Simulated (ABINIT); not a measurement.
# GeH2 (P-3m1): zone-centre phonons, part 2 of 4

Aim: the zone-centre modes of GeH2 (P-3m1).

ABINIT 10.8.3; DFT LDA, scalar-relativistic, plane waves, HGH norm-conserving pseudopotentials.

So far: The structure; A first look; Rough relaxation. The relaxed cell has a = 3.137, c = 3.191 Å (conventional setting).

The structure was built from a prototype and need not be the compound's stable phase.

## Step 5: Relaxing the cell and atoms

The harmonic expansion needs vanishing forces, and a free crystal bears no stress, so cell and atoms are brought to rest. Stress is more sensitive to the basis than forces are: the last 3 Ha under the cutoff are smoothed with ecutsm, and the cutoff is raised above that of the later runs.

Contents of relax.abi:

```
# relaxation
ionmov 2
optcell 2
dilatmx 1.08
ntime 40
tolmxf 1.0d-05
tolvrs 1.0d-14
prtwf 0
prtden 0
chksymtnons 0

# basis, mesh and filling
ecut 43.0
ecutsm 3.0
ixc 7
ngkpt 9 9 8
nshiftk 1
shiftk 0.0 0.0 0.0
istwfk *1
occopt 6
tsmear 0.01
nband 8
nstep 100
diemac 1000000.0
prtebands 0
prtgsr 0

# cell and atoms
acell 3*1.0 Angstrom
rprim 
    3.136845364 0.0 0.0
    -1.568422682 2.716587773 0.0
    0.0 0.0 3.19101445
ntypat 2
znucl 32 1
natom 3
typat 1 2 2
xred 
    0.0 0.0 0.0
    1/3 2/3 0.2375915864
    2/3 1/3 0.7624084136
pp_dirpath "./pseudo"
pseudos "Ge.hgh, H.hgh"
```

Command:

```
$ OMP_NUM_THREADS=1 mpirun -n 4 abinit relax.abi > relax.log
```

Numbers of over 12 decimals in the logs are rounded to 6 here.

relax.abo, the main output file:

```text
[banners, grids, parts of the stress and lines that vanish by symmetry left out]
- input  file    -> relax.abi
- output file    -> relax.abo
- root for input  files -> relaxi
[...]
Symmetries : space group P-3 m 1 (#164); Bravais hP (primitive hexag.)
[...]
mpw =        3151          nfft =       64000          nkpt =          81
[...]
== DATASET  1 ==================================================================
[...]
cutoff_energies: {ecut:  43.0, pawecutdg:  -1.0, }
[...]
Exchange-correlation functional for the present dataset will be:
  LDA: Perdew-Wang 92 LSD fit to Ceperley-Alder data - ixc=7
[...]
ETOT  1  -5.074372    -5.074E+00 6.090E-02 3.051E+01
 ETOT  2  -5.086303    -1.193E-02 4.991E-03 4.353E-01
 ETOT  3  -5.086346    -4.293E-05 3.086E-04 1.152E-02
 ETOT  4  -5.086347    -1.365E-06 2.767E-04 4.533E-04
 ETOT  5  -5.086347    -3.167E-08 7.601E-05 1.357E-06
[...]
At SCF step    9       vres2   =  9.30E-15 < tolvrs=  1.00E-14 =>converged.
[...]
sigma(1 1)= -2.19402548E-05  sigma(3 2)=  0.00000000E+00
  sigma(2 2)= -2.19402548E-05  sigma(3 1)=  0.00000000E+00
  sigma(3 3)=  6.83070510E-05  sigma(2 1)=  0.00000000E+00
[...]
convergence: {deltae:  5.329E-15, res2:  9.298E-15, residm:  4.379E-06, diffor: null, }
etotal    :  -5.08634749E+00
[...]
ETOT  1  -5.086378    -5.086E+00 7.721E-03 1.141E-02
[...]
At SCF step    7       vres2   =  1.73E-15 < tolvrs=  1.00E-14 =>converged.
[...]
sigma(1 1)= -1.97756188E-05  sigma(3 2)=  0.00000000E+00
  sigma(2 2)= -1.97756188E-05  sigma(3 1)=  0.00000000E+00
  sigma(3 3)=  6.72359285E-05  sigma(2 1)=  0.00000000E+00
[...]
convergence: {deltae: -2.309E-14, res2:  1.728E-15, residm:  1.414E-08, diffor: null, }
etotal    :  -5.08637851E+00
[...]
ETOT  1  -5.086495    -5.086E+00 2.691E+02 8.882E+00
[...]
At SCF step    9       vres2   =  6.69E-17 < tolvrs=  1.00E-14 =>converged.
[...]
sigma(1 1)=  7.63284638E-06  sigma(3 2)=  0.00000000E+00
  sigma(2 2)=  7.63284635E-06  sigma(3 1)=  0.00000000E+00
  sigma(3 3)=  4.08502122E-05  sigma(2 1)=  0.00000000E+00
[...]
convergence: {deltae:  3.730E-14, res2:  6.691E-17, residm:  1.426E-08, diffor: null, }
etotal    :  -5.08713872E+00
[...]
ETOT  1  -5.086569    -5.087E+00 1.081E+02 7.606E+00
[...]
At SCF step    8       vres2   =  3.99E-15 < tolvrs=  1.00E-14 =>converged.
[...]
sigma(1 1)=  2.98790718E-05  sigma(3 2)=  0.00000000E+00
  sigma(2 2)=  2.98790718E-05  sigma(3 1)=  0.00000000E+00
  sigma(3 3)= -6.60041233E-05  sigma(2 1)=  0.00000000E+00
[...]
convergence: {deltae: -3.375E-14, res2:  3.990E-15, residm:  3.826E-02, diffor: null, }
etotal    :  -5.08713586E+00
[...]
ETOT  1  -5.086945    -5.087E+00 1.384E+01 4.497E+00
[...]
sigma(1 1)=  8.15021671E-06  sigma(3 2)=  0.00000000E+00
  sigma(2 2)=  8.15021668E-06  sigma(3 1)=  0.00000000E+00
[...]
convergence: {deltae:  1.776E-14, res2:  6.976E-15, residm:  1.276E-02, diffor: null, }
etotal    :  -5.08728423E+00
[...]
ETOT  1  -5.087308    -5.087E+00 6.743E-02 1.865E-01
[...]
convergence: {deltae: -3.642E-14, res2:  1.745E-16, residm:  2.669E-08, diffor: null, }
etotal    :  -5.08732165E+00
[...]
ETOT  1  -5.087327    -5.087E+00 6.042E-02 8.813E-02
[...]
convergence: {deltae: -2.043E-14, res2:  7.481E-17, residm:  9.322E-07, diffor: null, }
etotal    :  -5.08733348E+00
[...]
ETOT  1  -5.087341    -5.087E+00 1.131E-02 1.727E-03
[...]
convergence: {deltae:  6.306E-14, res2:  8.679E-16, residm:  2.188E-07, diffor: null, }
etotal    :  -5.08734077E+00
[...]
ETOT  1  -5.087367    -5.087E+00 5.135E-01 2.101E-01
[...]
convergence: {deltae:  8.882E-15, res2:  5.854E-16, residm:  3.786E-12, diffor: null, }
etotal    :  -5.08738220E+00
[...]
ETOT  1  -5.087393    -5.087E+00 3.670E+00 7.990E-03
[...]
convergence: {deltae: -7.372E-14, res2:  5.988E-15, residm:  1.143E-12, diffor: null, }
etotal    :  -5.08739340E+00
[...]
ETOT  1  -5.087423    -5.087E+00 1.175E+00 1.714E-01
[...]
convergence: {deltae: -1.599E-14, res2:  4.116E-16, residm:  5.684E-10, diffor: null, }
etotal    :  -5.08743790E+00
[...]
ETOT  1  -5.087444    -5.087E+00 1.754E-04 3.398E-02
[...]
convergence: {deltae:  2.398E-14, res2:  8.619E-15, residm:  4.059E-10, diffor: null, }
etotal    :  -5.08744850E+00
[...]
ETOT  1  -5.087450    -5.087E+00 1.970E-07 6.275E-03
[...]
At SCF step    7       vres2   =  1.56E-15 < tolvrs=  1.00E-14 =>converged.
[...]
sigma(2 2)= -8.40339153E-07  sigma(3 1)=  0.00000000E+00
  sigma(3 3)= -2.92540674E-07  sigma(2 1)=  0.00000000E+00
[...]
convergence: {deltae:  2.665E-14, res2:  1.556E-15, residm:  2.569E-12, diffor: null, }
etotal    :  -5.08745033E+00
[...]
ETOT  1  -5.087450    -5.087E+00 1.005E-06 3.150E-04
[...]
ETOT  6  -5.087450    -1.688E-14 5.473E-12 1.196E-13
 ETOT  7  -5.087450    -1.599E-14 1.209E-12 3.426E-16
 At SCF step    7       vres2   =  3.43E-16 < tolvrs=  1.00E-14 =>converged.
[...]
sigma(1 1)=  8.66079709E-08  sigma(3 2)=  0.00000000E+00
  sigma(2 2)=  8.66079360E-08  sigma(3 1)=  0.00000000E+00
  sigma(3 3)=  5.69628915E-08  sigma(2 1)=  0.00000000E+00
[...]
convergence: {deltae: -1.599E-14, res2:  3.426E-16, residm:  1.209E-12, diffor: null, }
etotal    :  -5.08745040E+00
[...]
At Broyd/MD step  14, gradients are converged :
[...]
sigma(1 1)=  8.66079709E-08  sigma(3 2)=  0.00000000E+00
  sigma(2 2)=  8.66079360E-08  sigma(3 1)=  0.00000000E+00
  sigma(3 3)=  5.69628915E-08  sigma(2 1)=  0.00000000E+00
[...]
- sigma(1 1)=  2.54809448E-03  sigma(3 2)=  0.00000000E+00
- sigma(2 2)=  2.54809345E-03  sigma(3 1)=  0.00000000E+00
- sigma(3 3)=  1.67590613E-03  sigma(2 1)=  0.00000000E+00
[...]
fcart     -0.0000000000E+00 -6.7540885576E-29 -0.0000000000E+00
           strten      8.6607970928E-08  8.6607935962E-08  5.6962891502E-08
================================================================================

[key lines of the parts left out:]
pressure_GPa:  -2.2574E-03
Total energy (etotal) [Ha]= -5.08745040292766E+00
```

It took 2.6 min on 4 MPI ranks of Arm Neoverse V1, shared host; 10 min of CPU time.

Relaxation path:

```
step  energy less that of the first step (eV)  largest force (eV/Å)  volume (Å³)
   1                                   0.0000                0.0252        27.19
   2                                  -0.0008                0.0256        27.17
   3                                  -0.0215                0.0496        26.33
   4                                  -0.0215                0.1348        25.39
   5                                  -0.0255                0.0717        25.98
   6                                  -0.0265                0.0822        25.82
   7                                  -0.0268                0.0875        25.68
   8                                  -0.0270                0.0836        25.65
   9                                  -0.0282                0.0436        25.48
  10                                  -0.0285                0.0343        25.48
  11                                  -0.0297                0.0020        25.56
  12                                  -0.0300                0.0065        25.66
  13                                  -0.0300                0.0022        25.72
  14                                  -0.0300                0.0003        25.72
```

```
conventional cell, symmetrised  before  after   change
                         a (Å)   3.137  3.248   +3.5 %
                         b (Å)   3.137  3.248   +3.5 %
                         c (Å)   3.191  2.815  -11.8 %
              volume (Å³/atom)    9.06   8.57   -5.4 %
```

The atoms that moved most (Å, as changes of fractional coordinates times the final cell):

```
atom     dx     dy      dz  length
  H2  0.000  0.000  -0.055   0.055
  H3  0.000  0.000   0.055   0.055
```

Final coordinates:

```
Ge H
1.0
     3.24804    0.00000    0.00000
    -1.62402    2.81289    0.00000
     0.00000    0.00000    2.81545
Ge H
1 2
Cartesian
  0.0000 0.0000 0.0000
  0.0000 1.8753 0.6135
  1.6240 0.9376 2.2019
```

Read from the output:

| Property | Result |
| --- | --- |
| volume per atom | 8.574 Å³ |
| pressure | -0.002257 GPa |

The volume changes by -5.4 % in this run and stands -50.6 % from the first cell.

## Step 6: Ground state

First-order wavefunctions inherit every error of the ground state, hence the very tight tolvrs. Smearing stays on, as the first look found no gap above 0.3 eV.

Contents of gs.abi:

```
# ground state
tolvrs 1.0d-16
prtden 1
prtwf 1

# basis, mesh and filling
ecut 35.0
ixc 7
ngkpt 9 9 8
nshiftk 1
shiftk 0.0 0.0 0.0
istwfk *1
occopt 6
tsmear 0.01
nband 8
nstep 100
diemac 1000000.0
prtebands 0
prtgsr 0

# cell and atoms
acell 3*1.0 Angstrom
rprim 
    3.248041898 0.0 0.0
    -1.624020949 2.812886796 0.0
    0.0 0.0 2.815448619
ntypat 2
znucl 32 1
natom 3
typat 1 2 2
xred 
    0.0 0.0 0.0
    1/3 2/3 0.2179208027
    2/3 1/3 0.7820791973
pp_dirpath "./pseudo"
pseudos "Ge.hgh, H.hgh"
```

Command:

```
$ OMP_NUM_THREADS=1 mpirun -n 4 abinit gs.abi > gs.log
```

gs.abo, the main output file:

```text
[banners, grids, parts of the stress and lines that vanish by symmetry left out]
- input  file    -> gs.abi
- output file    -> gs.abo
- root for input  files -> gsi
[...]
Symmetries : space group P-3 m 1 (#164); Bravais hP (primitive hexag.)
[...]
mpw =        1737          nfft =       38880          nkpt =          81
[...]
== DATASET  1 ==================================================================
[...]
cutoff_energies: {ecut:  35.0, pawecutdg:  -1.0, }
[...]
Exchange-correlation functional for the present dataset will be:
  LDA: Perdew-Wang 92 LSD fit to Ceperley-Alder data - ixc=7
[...]
ETOT  1  -5.077414    -5.077E+00 3.231E-02 1.937E+01
 ETOT  2  -5.086369    -8.955E-03 1.096E-03 4.187E-01
 ETOT  3  -5.086436    -6.695E-05 9.080E-05 7.532E-03
 ETOT  4  -5.086438    -1.573E-06 4.189E-05 2.298E-04
 ETOT  5  -5.086438    -2.567E-08 4.499E-06 4.606E-07
[...]
ETOT  9  -5.086438    -7.194E-14 1.377E-08 2.551E-16
 ETOT 10  -5.086438     4.174E-14 2.584E-08 2.932E-18
 At SCF step   10       vres2   =  2.93E-18 < tolvrs=  1.00E-16 =>converged.
[...]
sigma(1 1)=  2.35795339E-05  sigma(3 2)=  0.00000000E+00
  sigma(2 2)=  2.35795342E-05  sigma(3 1)=  0.00000000E+00
  sigma(3 3)=  2.57411510E-05  sigma(2 1)=  0.00000000E+00
[...]
convergence: {deltae:  4.174E-14, res2:  2.932E-18, residm:  2.584E-08, diffor: null, }
etotal    :  -5.08643769E+00
[...]
sigma(1 1)=  2.35795339E-05  sigma(3 2)=  0.00000000E+00
  sigma(2 2)=  2.35795342E-05  sigma(3 1)=  0.00000000E+00
  sigma(3 3)=  2.57411510E-05  sigma(2 1)=  0.00000000E+00
[...]
- sigma(1 1)=  6.93733839E-01  sigma(3 2)=  0.00000000E+00
- sigma(2 2)=  6.93733846E-01  sigma(3 1)=  0.00000000E+00
- sigma(3 3)=  7.57330809E-01  sigma(2 1)=  0.00000000E+00
[...]
fcart     -3.5095273594E-28 -1.0131132829E-27 -0.0000000000E+00
           strten      2.3579533926E-05  2.3579534162E-05  2.5741150993E-05
================================================================================

[key lines of the parts left out:]
pressure_GPa:  -7.1493E-01
```

Wall time 8.9 s (4 MPI ranks).

This step gave:

```yaml
pressure: -0.7149 GPa
```

The cell stands at -0.71 GPa: the relaxation ran with a smoothed and higher cutoff, and the difference is a stress of the finite basis.

(Part 2 of 4 ends here.)

[Host names and launcher messages were left out of these logs when they were recorded.]

[Logs are printed without paths, hosts, clocks, repeated set-up lines and the standing remarks that a program may print on its own settings, such as how far it seeks lower states.]

[Hosts, paths, dates, database ids (printed as entryN), source tags and the programs' standing remarks are cut or masked in the printed files.]
